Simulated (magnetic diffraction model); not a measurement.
# CuSnI6 below its ordering temperature

Space group R-3 (no. 148), a = 7.4590 Å, c = 20.4260 Å.

```csv
site,atom,x,y,z
18f,I,0.3324,0.2769,0.0795
3a,Sn,0,0,0
3b,Cu,1/3,2/3,1/6
```

The compound is invented for this exercise: a known structure type with other elements, its cell scaled to their sizes and not relaxed.

Only Cu is taken to order (form factors of Cu2+); orders and moment sizes are assumed, and not adapted to the symmetry. Radiation: neutrons of λ = 1.8 Å, 8° to 35°; isotropic B of 0.3 Å² (I), 0.32 Å² (Sn) and 0.4 Å² (Cu). The intensities are simulated: I ∝ L Σ (|F_N|² + |F_M⊥|²) for unpolarised neutrons, with F_M = 2.695 fm/μB × Σ f(s) S exp(2πi Q·r) exp(−B s²) at Q = H ± k (one set where k and −k are equivalent), only the part normal to Q counting and L = 1/(sin²θ cos θ). For collinear order S is the moment m, which repeats by lattice and centring translations R with the sign exp(−2πi k·R). Form factors are spin-only for 3d ions and dipole or tabulated for f ions, scattering lengths are Sears's of 1992, and absorption is left out. A label names one of the reflections at its angle. The strongest nuclear line in the range is 100, and lines under 0.2 are left out.

Above the ordering temperature:

```tsv
2θ (°)	index	I
16.80	(1 0 1)	3.5
18.98	(0 1 2)	31.2
25.97	(1 0 4)	37.8
30.22	(0 1 5)	4.3
30.66	(0 0 6)	9.5
31.94	(1 1 3)	100.0
32.77	(0 2 1)	15.7
33.99	(2 0 2)	32.1
```

Below it (cell unchanged):

```tsv
2θ (°)	I
9.46	0.8
12.90	0.7
13.86	0.6
16.80	3.5
18.98	31.2
20.62	0.6
21.85	0.3
21.85	0.3
23.58	0.3
25.97	37.8
29.55	0.2
29.55	0.2
30.22	4.3
30.66	9.5
31.94	100.0
32.77	15.7
33.99	32.1
```

**Question.** Check that the new lines index with k = (1/2 1/2 0), then choose among these models:
A. collinear moments along [120], 0.89 μB on Cu
B. collinear moments along [100], 0.89 μB on Cu
C. collinear moments along [101], 0.89 μB on Cu

The new lines index as (1/2 -1/2 1) at 9.46°, (-1/2 1/2 2) at 12.90°, (1/2 1/2 0) at 13.86° and (1/2 1/2 3) at 20.62°, that is as H ± k with k = (1/2 1/2 0), one of 3 inequivalent arms of its star (k and −k counted as one), which a powder can't tell apart. Half indices mean that the moments reverse under translations with k·R a half-integer, and the magnetic cell has twice the primitive volume.

Magnetic intensity, observed (below minus above) and for each model:

| 2θ (°) | index | observed | A | B | C |
| --- | --- | --- | --- | --- | --- |
| 9.46 | (1/2 -1/2 1) | 0.8 | 1.4 | 0.8 | 0.8 |
| 12.90 | (-1/2 1/2 2) | 0.7 | 0.8 | 0.7 | 0.6 |
| 13.86 | (1/2 1/2 0) | 0.6 | <0.2 | 0.6 | 0.8 |
| 20.62 | (1/2 1/2 3) | 0.6 | 0.4 | 0.6 | 0.3 |
| 21.85 | (-1/2 3/2 1) | 0.3 | 0.3 | 0.3 | 0.6 |

Model B matches.

The structure used: k = (1/2 1/2 0), collinear moments along [100], 0.89 μB on Cu.

[Logs are printed without paths, hosts, clocks, repeated set-up lines and the standing remarks that a program may print on its own settings, such as how far it seeks lower states.]
